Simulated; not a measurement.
# How the conductance of RuAl/SiC/TiC changes with thickness, part 4 of 5

Wanted: T(E), the conductance and its decay constant for RuAl/SiC/TiC. The lower electrode is RuAl B2(001), the upper one TiC rock salt(001); the barrier is SiC zinc blende(001) (C and C faces). In the first transport cell, after relaxation, the nearest pair of electrode and barrier is Ru–C at 2.30 Å, at a slant, at the lower face and Ti–C at 2.37 Å, at a slant, at the upper one. All share a net of side 3.0 Å, which strains the lower electrode by +0.0 %, the upper one by -2.0 % and the barrier by -3.1 %, against typed lattice constants near PBE's. The first steps treat the bulk electrodes alone.

PBE DFT, plane waves, PAW files (the session's first sound run).

So far, transmission at the Fermi level (a spin, zone mean): step 5 (transmission over a wide range of energy) 0.00120. Also channels of the lower lead: step 5 1.35.

The structure was built from a prototype and need not be the compound's stable phase.

## (6) Conductance, atomic planes in the barrier 7, gap between the electrodes 9.57 Å

Level of this step: PBE DFT, plane waves, PAW files; ballistic transmission by layer matching between semi-infinite leads.

System of this step: RuAl/SiC/TiC. The cell holds 46 atoms: 8 Ru, 7 Al, 16 C, 3 Si and 12 Ti. Cell: a = 3.000 Å, b = 3.000 Å, c = 68.935 Å, α = 90.0°, β = 90.0°, γ = 90.0°. Regions: left electrode, 15 atoms (8 Ru and 7 Al); barrier, 7 atoms (4 C and 3 Si); right electrode, 24 atoms (12 C and 12 Ti). Vacuum lies along c.

The conductance needs T(E) within ten thermal energies of the Fermi level, on steps under 1.5 kT, and a finer mesh (24×24), since the current can rest on few wavevectors.

input.yaml reads:

```yaml
crystal:
  lattice:
    - [3.0, 0.0, 0.0]
    - [0.0, 3.0, 0.0]
    - [0.0, 0.0, 68.9351594751]
  atoms:
    - { symbol: Ru, position: [0.0, 0.0, 0.1015446987] }
    - { symbol: Al, position: [0.5, 0.5, 0.1233467425] }
    - { symbol: Ru, position: [0.0, 0.0, 0.1451487863] }
    - { symbol: Al, position: [0.5, 0.5, 0.16695083] }
    - { symbol: Ru, position: [0.0, 0.0, 0.1887528738] }
    - { symbol: Al, position: [0.5, 0.5, 0.2105549176] }
    - { symbol: Ru, position: [0.0, 0.0, 0.2323569614] }
    - { symbol: Al, position: [0.5, 0.5, 0.2541590052] }
    - { symbol: Ru, position: [0.0, 0.0, 0.2759610489] }
    - { symbol: Al, position: [0.5, 0.5, 0.2977630927] }
    - { symbol: Ru, position: [0.0, 0.0, 0.3195651365] }
    - { symbol: Al, position: [0.5, 0.5, 0.3413671803] }
    - { symbol: Ru, position: [0.0, 0.0, 0.363169224] }
    - { symbol: Al, position: [0.5, 0.5, 0.3849712678] }
    - { symbol: Ru, position: [0.0, 0.0, 0.41050113] }
    - { symbol: C, position: [0.5, 0.5, 0.4235054877] }
    - { symbol: Si, position: [0.5, 0.0, 0.4416973358] }
    - { symbol: C, position: [0.0, 0.0, 0.4580256721] }
    - { symbol: Si, position: [0.0, 0.5, 0.4745497936] }
    - { symbol: C, position: [0.5, 0.5, 0.4904844035] }
    - { symbol: Si, position: [0.5, 0.0, 0.5073486835] }
    - { symbol: C, position: [0.0, 0.0, 0.5225959757] }
    - { symbol: C, position: [0.5, 0.0, 0.5495089204] }
    - { symbol: Ti, position: [0.0, 0.5, 0.5491629775] }
    - { symbol: C, position: [0.0, 0.5, 0.5809657415] }
    - { symbol: Ti, position: [0.5, 0.0, 0.5809657415] }
    - { symbol: C, position: [0.5, 0.0, 0.6127146974] }
    - { symbol: Ti, position: [0.0, 0.5, 0.6127146974] }
    - { symbol: C, position: [0.0, 0.5, 0.6444636534] }
    - { symbol: Ti, position: [0.5, 0.0, 0.6444636534] }
    - { symbol: C, position: [0.5, 0.0, 0.6762126094] }
    - { symbol: Ti, position: [0.0, 0.5, 0.6762126094] }
    - { symbol: C, position: [0.0, 0.5, 0.7079615654] }
    - { symbol: Ti, position: [0.5, 0.0, 0.7079615654] }
    - { symbol: C, position: [0.5, 0.0, 0.7397105214] }
    - { symbol: Ti, position: [0.0, 0.5, 0.7397105214] }
    - { symbol: C, position: [0.0, 0.5, 0.7714594774] }
    - { symbol: Ti, position: [0.5, 0.0, 0.7714594774] }
    - { symbol: C, position: [0.5, 0.0, 0.8032084333] }
    - { symbol: Ti, position: [0.0, 0.5, 0.8032084333] }
    - { symbol: C, position: [0.0, 0.5, 0.8349573893] }
    - { symbol: Ti, position: [0.5, 0.0, 0.8349573893] }
    - { symbol: C, position: [0.5, 0.0, 0.8667063453] }
    - { symbol: Ti, position: [0.0, 0.5, 0.8667063453] }
    - { symbol: C, position: [0.0, 0.5, 0.8984553013] }
    - { symbol: Ti, position: [0.5, 0.0, 0.8984553013] }
kpoints:
  mp_grid: { grid: [10, 10, 1] }
scf:
  occupations: { method: fermi_dirac, width: 0.1 }
  max_iter: 150
hamiltonian:
  xc: pbe
output:
  transmission:
    kmesh: [24, 24]
    e_range: [-0.26, 0.27]
    de: 0.0375
    leads: [[6, 8], [34, 36]]
```

On the command line:

```bash
> dft run input.yaml --threads 4 --pin off --max-ram 10240MiB --backend cpu --events-out ev --progress --plain --runs-dir out
```

Numbers of over 12 decimals in the logs are rounded to 6 here.

What it wrote:

```text
[...]
Crystal: 46 atoms, lattice volume = 620.416 Å³
Basis set: ecut = 420 eV, 11879 PW (Γ)
Bands: 231, of which v1, the nominal top of the filled ones, is band 185 counted from 1 (184 counted from 0)
Symmetry: 4 space group operations
[...]
k-points: 36 of 100
[...]
SCF iter   1: F=—  HF=-86732.183878 eV  |F-HF|=—  |Δ(HF+E_count)|=         —  Δρ=1.00e-2  dr2=2.64e1  ethr=1.77e-3  ⟨swp⟩=8.2  Hψ=36500  notcnv=0  defer=92
[...]
SCF iter  10: F=-86732.054153 eV  HF=-86732.054153 eV  |F-HF|=3.90e-9  |Δ(HF+E_count)|=   3.68e-8  Δρ=2.15e-6  dr2=7.97e-8  ethr=2.71e-11  ⟨swp⟩=19.2  Hψ=34471  notcnv=0
the search or the solves at the SCF's close seem to have found levels that the self-consistency loop had missed (the run counts 1). By its estimate they hold under 1e-12 electrons; where the run keeps them, the occupations were computed again with them
SCF 1 converged in 10 iterations: F = -86732.054153 eV  dr2 = 7.97e-8
[...]
transmission: 913 of 9126 steps passed
transmission: 1826 of 9126 steps passed
[...]
transmission: 9126 of 9126 steps passed
SCF converged after 10 iterations
Free energy (F): -86732.054153 eV
[...]
Internal energy: -86731.460609 eV  (E = F + TS)
E sigma→0 (E₀):  -86731.757381 eV
Entropy (-TS):   -0.593544 eV (-12.903 meV/atom)
Fermi energy:    11.600237 eV
[...]
--- Band table (eV; the first three rows and the last of 36) ---
  k-point 0: bands = [... 181 lower, 11.7418, 11.7549, 11.7744, 11.8026, 11.8119, 11.8177, 11.8469, 11.8766, ... 42 higher]
  k-point 1: bands = [... 181 lower, 11.6632, 11.6809, 11.7393, 11.7459, 11.7931, 11.8392, 11.8697, 11.9744, ... 42 higher]
  k-point 2: bands = [... 181 lower, 11.2586, 11.2956, 11.3485, 11.3583, 11.5904, 11.6132, 11.7122, 11.8150, ... 42 higher]
  k-point 35: bands = [... 181 lower, 11.9632, 12.0698, 12.1835, 12.2629, 12.5638, 12.7019, 12.7355, 12.7870, ... 42 higher]
--- Transmission ---
  basis      : 81 plane waves across, 54 finite elements along
  points     : 169, standing for a mesh of 24 x 24
  filling    : by the input's occupations and mesh, since the crystals that have channels conduct as metals do. If one of these is a semiconductor, that mesh has misplaced its level
[...]
filled         : 20.4 meV over the level at which it is neutral
    channels       : 1.435764e0 a spin
    conductance    : 1.2306e15 S/m² at 300 K; may be off by some 0.0 % by where its bands' edges are placed, 5.4 % from the k-mesh, 1.7 % from the distance to neutral
    slowest decay  : 0.0511 /Å at (0.0000, 0.0833)
[...]
filled         : 2.5 meV over the level at which it is neutral
    channels       : 3.402778e-1 a spin
[...]
slowest decay  : 0.0259 /Å at (0.1667, 0.1667)
  junction   : crystal 0 to crystal 1, 17.47 to 49.20 Å
    transmission   : 9.800657e-3 a spin
    conductance    : 8.8937e12 S/m² at 300 K (8.4515e12 on every other point, 8.9247e12 on every other energy)
    error estimate : 0.3 % from the energy spacing and 9.9 % from band edges of the leads and from resonances (wavevectors taken as independent; lower de), 36.3 % from the k-mesh, 16.7 % from the steps of its leads' Hamiltonians or their offsets (lay more layers), 5.8 % from the distance to neutral
    resistance     : 1.1042e-1 Ω µm² beyond half of each lead's own
```

It took 12 min on 4 threads of Arm Neoverse V1, shared host; peak memory 5.4 GiB.

Numbers from this step:

* free energy: -86732.0542 eV
* Fermi energy: 11.60 eV
* transmission at the Fermi level (a spin, zone mean): 0.009801
* channels of the lower lead: 1.436
* channels of the upper lead: 0.3403
* ballistic conductance of the lower lead: 1.23e15 S/m²
* potential step in the upper lead: 2.9 meV
* ballistic conductance of the upper lead: 3.10e14 S/m²
* junction conductance: 8.89e12 S/m²
* error estimates by source, in the log's order: 0.3, 9.9, 36.3, 16.7, 5.8 %
* resistance-area product beyond the leads: 0.1104 Ω um²

One spin. Transmission, zone mean against energy, zero at the Fermi level:

```
energy (eV)  transmission, zone mean
     -0.260                   0.0228
     -0.223                   0.0227
     -0.185                   0.0179
     -0.147                   0.0114
     -0.110                  0.00886
     -0.072                  0.00822
     -0.035                  0.00899
      0.003                  0.00980
      0.040                   0.0117
      0.077                   0.0165
      0.115                   0.0119
      0.152                   0.0103
      0.190                  0.00994
      0.228                   0.0114
      0.265                   0.0150
```

One spin. The open channels, zone mean by energy, zero at the Fermi level:

```
energy (eV)  lower lead  upper lead
     -0.260        1.77       0.340
     -0.223        1.73       0.319
     -0.185        1.62       0.361
     -0.147        1.59       0.340
     -0.110        1.59       0.347
     -0.072        1.53       0.375
     -0.035        1.46       0.375
      0.003        1.44       0.340
      0.040        1.41       0.368
      0.077        1.34       0.368
      0.115        1.26       0.396
      0.152        1.18       0.392
      0.190        1.10       0.385
      0.228        1.04       0.420
      0.265       0.934       0.455
```

Transmission over k1 and k2. At 0.0025 eV from the Fermi level.

Ten even steps from '0' (0.000) to '9' (0.440):
```
000000000000000000000000
001110000000000000001110
000111000000000000011100
000000000000000000000000
000000000000000000000000
000000100000000000100000
000000100000000000100000
000000000000000000000000
000000000000000000000000
000000000000000000000000
000000000013931000000000
000000000002720000000000
000000000013931000000000
000000000000000000000000
000000000000000000000000
000000000000000000000000
000000100000000000100000
000000100000000000100000
000000000000000000000000
000000000000000000000000
000111000000000000011100
001110000000000000001110
000000000000000000000000
000000000000000000000000
```
Columns: k1 (b1) from -0.5 to 0.458; rows upwards: k2 (b2) from -0.5 to 0.458.

G = 8.9e12 S/m² (1/G = 0.112 Ω µm²). The largest error estimate is 36 %, from the mesh across the current. In the worse lead the potential repeats within 10 meV, which the program lets pass, though it still puts 17 % of error on the junction's conductance through them. By hand, Landauer's formula with T at one energy: G = (e²/h) ΣT / A = 3.874e-5 S × 0.0196 / 9 Å² = 8.4e12 S/m², with T summed over both spins. The printed value averages T over the Fermi window and is 1.1 times this.

## (7) Conductance on a fine mesh, 48 atoms

System of this step: RuAl/SiC/TiC. The cell holds 48 atoms: 8 Ru, 7 Al, 17 C, 4 Si and 12 Ti. Cell: a = 3.000 Å, b = 3.000 Å, c = 71.168 Å, α = 90.0°, β = 90.0°, γ = 90.0°. Regions: left electrode, 15 atoms (8 Ru and 7 Al); barrier, 9 atoms (5 C and 4 Si); right electrode, 24 atoms (12 C and 12 Ti). Vacuum lies along c.

Barrier layers are added or taken out in the middle, and the relaxed faces stay.

input.yaml reads:

```yaml
crystal:
  lattice:
    - [3.0, 0.0, 0.0]
    - [0.0, 3.0, 0.0]
    - [0.0, 0.0, 71.1677715709]
  atoms:
    - { symbol: Ru, position: [0.0, 0.0, 0.0983591287] }
    - { symbol: Al, position: [0.5, 0.5, 0.1194772181] }
    - { symbol: Ru, position: [0.0, 0.0, 0.1405953075] }
    - { symbol: Al, position: [0.5, 0.5, 0.1617133969] }
    - { symbol: Ru, position: [0.0, 0.0, 0.1828314864] }
    - { symbol: Al, position: [0.5, 0.5, 0.2039495758] }
    - { symbol: Ru, position: [0.0, 0.0, 0.2250676652] }
    - { symbol: Al, position: [0.5, 0.5, 0.2461857547] }
    - { symbol: Ru, position: [0.0, 0.0, 0.2673038441] }
    - { symbol: Al, position: [0.5, 0.5, 0.2884219335] }
    - { symbol: Ru, position: [0.0, 0.0, 0.309540023] }
    - { symbol: Al, position: [0.5, 0.5, 0.3306581124] }
    - { symbol: Ru, position: [0.0, 0.0, 0.3517762018] }
    - { symbol: Al, position: [0.5, 0.5, 0.3728942912] }
    - { symbol: Ru, position: [0.0, 0.0, 0.3976232533] }
    - { symbol: C, position: [0.5, 0.5, 0.4102196498] }
    - { symbol: Si, position: [0.5, 0.0, 0.4278407995] }
    - { symbol: C, position: [0.0, 0.0, 0.4436568977] }
    - { symbol: Si, position: [0.0, 0.5, 0.4596626391] }
    - { symbol: C, position: [0.5, 0.5, 0.4750635035] }
    - { symbol: Si, position: [0.5, 0.0, 0.4910337506] }
    - { symbol: C, position: [0.0, 0.0, 0.506468474] }
    - { symbol: Si, position: [0.0, 0.5, 0.5228037029] }
    - { symbol: C, position: [0.5, 0.5, 0.5375726706] }
    - { symbol: C, position: [0.0, 0.5, 0.5636413262] }
    - { symbol: Ti, position: [0.5, 0.0, 0.563306236] }
    - { symbol: C, position: [0.5, 0.0, 0.5941113119] }
    - { symbol: Ti, position: [0.0, 0.5, 0.5941113119] }
    - { symbol: C, position: [0.0, 0.5, 0.6248642678] }
    - { symbol: Ti, position: [0.5, 0.0, 0.6248642678] }
    - { symbol: C, position: [0.5, 0.0, 0.6556172238] }
    - { symbol: Ti, position: [0.0, 0.5, 0.6556172238] }
    - { symbol: C, position: [0.0, 0.5, 0.6863701797] }
    - { symbol: Ti, position: [0.5, 0.0, 0.6863701797] }
    - { symbol: C, position: [0.5, 0.0, 0.7171231357] }
    - { symbol: Ti, position: [0.0, 0.5, 0.7171231357] }
    - { symbol: C, position: [0.0, 0.5, 0.7478760916] }
    - { symbol: Ti, position: [0.5, 0.0, 0.7478760916] }
    - { symbol: C, position: [0.5, 0.0, 0.7786290476] }
    - { symbol: Ti, position: [0.0, 0.5, 0.7786290476] }
    - { symbol: C, position: [0.0, 0.5, 0.8093820035] }
    - { symbol: Ti, position: [0.5, 0.0, 0.8093820035] }
    - { symbol: C, position: [0.5, 0.0, 0.8401349595] }
    - { symbol: Ti, position: [0.0, 0.5, 0.8401349595] }
    - { symbol: C, position: [0.0, 0.5, 0.8708879154] }
    - { symbol: Ti, position: [0.5, 0.0, 0.8708879154] }
    - { symbol: C, position: [0.5, 0.0, 0.9016408713] }
    - { symbol: Ti, position: [0.0, 0.5, 0.9016408713] }
kpoints:
  mp_grid: { grid: [10, 10, 1] }
scf:
  occupations: { method: fermi_dirac, width: 0.1 }
  max_iter: 150
hamiltonian:
  xc: pbe
output:
  transmission:
    kmesh: [24, 24]
    e_range: [-0.26, 0.27]
    de: 0.0375
    leads: [[6, 8], [36, 38]]
```

What it wrote:

```text
[...]
Crystal: 48 atoms, lattice volume = 640.510 Å³
Basis set: ecut = 420 eV, 12237 PW (Γ)
Bands: 237, of which v1, the nominal top of the filled ones, is band 189 counted from 1 (188 counted from 0)
Symmetry: 4 space group operations
[...]
k-points: 36 of 100
[...]
SCF iter   1: F=—  HF=-87619.308787 eV  |F-HF|=—  |Δ(HF+E_count)|=         —  Δρ=9.97e-3  dr2=2.19e1  ethr=1.77e-3  ⟨swp⟩=8.1  Hψ=37610  notcnv=0  defer=94
[...]
SCF iter  11: F=-87619.135403 eV  HF=-87619.135403 eV  |F-HF|=6.52e-9  |Δ(HF+E_count)|=   2.95e-8  Δρ=1.25e-6  dr2=1.65e-8  ethr=2.65e-11  ⟨swp⟩=21.6  Hψ=29576  notcnv=0
SCF 1 converged in 11 iterations: F = -87619.135403 eV  dr2 = 1.65e-8
[...]
transmission: 947 of 9464 steps passed
transmission: 1893 of 9464 steps passed
[...]
transmission: 9464 of 9464 steps passed
SCF converged after 11 iterations
Free energy (F): -87619.135403 eV
[...]
Internal energy: -87618.539510 eV  (E = F + TS)
E sigma→0 (E₀):  -87618.837456 eV
Entropy (-TS):   -0.595894 eV (-12.414 meV/atom)
Fermi energy:    11.567212 eV
[...]
--- Band table (eV; the first three rows and the last of 36) ---
  k-point 0: bands = [... 185 lower, 11.7181, 11.7219, 11.7414, 11.7645, 11.7800, 11.7846, 11.8153, 11.8436, ... 44 higher]
  k-point 1: bands = [... 185 lower, 11.6460, 11.6478, 11.7062, 11.7129, 11.7600, 11.8062, 11.8398, 11.9419, ... 44 higher]
  k-point 2: bands = [... 185 lower, 11.2626, 11.2632, 11.3154, 11.3250, 11.5459, 11.5801, 11.6791, 11.7820, ... 44 higher]
  k-point 35: bands = [... 185 lower, 11.8587, 12.0616, 12.1401, 12.2167, 12.5458, 12.6678, 12.7020, 12.7364, ... 44 higher]
--- Transmission ---
  basis      : 81 plane waves across, 56 finite elements along
  points     : 169, standing for a mesh of 24 x 24
[...]
filled         : 20.5 meV over the level at which it is neutral
    channels       : 1.435764e0 a spin
[...]
slowest decay  : 0.0513 /Å at (0.0000, 0.0833)
[...]
filled         : 2.0 meV over the level at which it is neutral
    channels       : 3.402778e-1 a spin
[...]
slowest decay  : 0.0259 /Å at (0.1667, 0.1667)
  junction   : crystal 0 to crystal 1, 17.47 to 51.43 Å
    transmission   : 1.409540e-3 a spin
[...]
resistance     : 7.5115e-1 Ω µm² beyond half of each lead's own
```

Run time: 13 min. Hardware: 4 threads; peak memory 5.7 GiB.

Numbers from this step:

```
free energy                                         : -87619.1354 eV
Fermi energy                                        : 11.57 eV
transmission at the Fermi level (a spin, zone mean) : 0.001410
potential step in the upper lead                    : 3 meV
junction conductance                                : 1.33e12 S/m²
error estimates by source, in the log's order       : 3.7, 24, 74.9, 35.4, 9.6 %
resistance-area product beyond the leads            : 0.7511 Ω um²
```

One spin. Table of transmission, zone mean by energy, zero at the Fermi level:

```
energy (eV)  transmission, zone mean
     -0.260                  0.00936
     -0.223                  0.00815
     -0.185                  0.00242
     -0.147                  0.00138
     -0.110                  0.00114
     -0.072                  0.00104
     -0.035                  0.00130
      0.003                  0.00141
      0.040                  0.00196
      0.077                  0.00297
      0.115                  0.00179
      0.152                  0.00127
      0.190                   9.6e-4
      0.228                  0.00180
      0.265                  0.00547
```

One spin. Open channels, zone mean against energy, zero at the Fermi level:

```
energy (eV)  lower lead  upper lead
     -0.260        1.77       0.340
     -0.223        1.73       0.319
     -0.185        1.62       0.361
     -0.147        1.59       0.340
     -0.110        1.59       0.347
     -0.072        1.53       0.375
     -0.035        1.46       0.375
      0.003        1.44       0.340
      0.040        1.41       0.368
      0.077        1.34       0.382
      0.115        1.26       0.396
      0.152        1.18       0.392
      0.190        1.10       0.385
      0.228        1.04       0.420
      0.265       0.934       0.455
```

Transmission over k1 and k2. At 0.0025 eV from the Fermi level.

Ten even steps from '0' (0.000) to '9' (0.119):
```
000000000000000000000000
000010000000000000001000
000000000000000000000000
000000000000000000000000
000000000000000000000000
000000000000000000000000
000000000000000000000000
000000000000000000000000
000000000000000000000000
000000000000000000000000
000000000012921000000000
000000000001610000000000
000000000012921000000000
000000000000000000000000
000000000000000000000000
000000000000000000000000
000000000000000000000000
000000000000000000000000
000000000000000000000000
000000000000000000000000
000000000000000000000000
000010000000000000001000
000000000000000000000000
000000000000000000000000
```
Columns: k1 (b1) from -0.5 to 0.458; rows upwards: k2 (b2) from -0.5 to 0.458.

G = 1.3e12 S/m² (1/G = 0.753 Ω µm²), 0.15 times the step before of this kind. The largest error estimate is 75 %, from the mesh across the current. In the worse lead the potential repeats within 10 meV, which the program lets pass, though it still puts 35 % of error on the junction's conductance through them.

[end of part 4 of 5]

[Logs are printed without paths, hosts, clocks, repeated set-up lines and the standing remarks that a program may print on its own settings, such as how far it seeks lower states.]

[Hosts, paths, dates, database ids (printed as entryN), source tags and the programs' standing remarks are cut or masked in the printed files.]
